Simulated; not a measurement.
## Cu(111) slab, 5 layers: heat capacity C_V against temperature, fitted and tested on a withheld row

System: Cu(111) slab, 5 layers, 5 Cu in the cell. Cell as run: a = 2.491, b = 2.491, c = 40.474 Å, angles 90.0, 90.0, 120.0°, 5 atoms. From the study “Cu(111) slab, 5 layers: phonons and vibrational spectra”.

Method: DFT PBEsol, scalar-relativistic, plane waves, PAW; PAW set soft_1. Settings shared by all rows: cutoff 420 eV, 18×18×1 k-mesh, 3×3×1 q-mesh, Methfessel-Paxton occupations, smearing width 0.2 eV, PAW set soft 1. Values taken over the cell's volume include its vacuum. The program's warnings: eigensolver not converged and symmetry narrowed by fft grid. The q mesh stands for a supercell only 7.5 Å across, so branches between the solved wavevectors are rough. In a sheet or slab the interpolated bending branch near Γ is rough, since the rotational sum rule isn't imposed. A phonon run warned that its eigensolver left some bands unconverged in a pass. The starting cell was built on a prototype and not taken from a measurement. These are harmonic frequencies at zero temperature: anharmonic shifts, linewidths and thermal expansion are left out.

Harmonic thermodynamic functions per atom, from the density of states. Interpolated from a 3×3×1 q mesh, rough between the solved points.

Computed values, one withheld:

```csv
temperature (K),heat capacity C_V (J/mol-atom/K)
0,0.00
100,15.40
200,21.81
300,?
400,24.09
500,24.39
600,24.56
700,24.66
800,24.72
900,24.77
1000,24.80
```

What heat capacity C_V should the row at temperature = 300 K hold? Fit a suitable law to the other rows.

**Law.** At high temperature the harmonic heat capacity approaches 3R as C_V = 3R (1 − Θ²/20T² + b/T⁴), a parabola in 1/T², with Θ the second-moment Debye temperature. Only rows above 0.85 × 3R are used. In symbols, C_V = c0 + c1 w + c2 w², w = 10⁴/T², with heat capacity C_V in J/mol-atom/K.

**Fit.** Least squares on 8 rows gives c0 = 24.9401, c1 = -13.9505 and c2 = 5.7198.

```csv
temperature (K),w,computed,fit,computed − fit
200,0.25,21.81,21.810,0.000
400,0.0625,24.09,24.091,-0.001
500,0.04,24.39,24.391,-0.001
600,0.027778,24.56,24.557,0.003
700,0.020408,24.66,24.658,0.002
800,0.015625,24.72,24.724,-0.004
900,0.012346,24.77,24.769,0.001
1000,0.01,24.80,24.801,-0.001
```

The intercept, 24.94, stands against 3R = 24.94 J/(mol K). From the linear term, Θ = √(−20 × 10⁴ c1 / c0) = 334 K.

**Prediction.** At temperature = 300 K, w = 0.11111, so the law predicts 23.461 J/mol-atom/K. The computed value is 23.46 J/mol-atom/K, within one unit of its last digit of the prediction. The row lies between fitted rows, so this is an interpolation. The miss is of the size of the rounding of the printed values.

The run (DFPT phonons, PBEsol, Cu, 5 atoms, k-mesh 18×18×1, cutoff 420 eV, q-mesh 3×3×1) took 17 min on 8 threads of Arm Neoverse V1, shared host.

[Logs are printed without paths, hosts, clocks, repeated set-up lines and the standing remarks that a program may print on its own settings, such as how far it seeks lower states.]

[Hosts, paths, dates, database ids (printed as entryN), source tags and the programs' standing remarks are cut or masked in the printed files.]
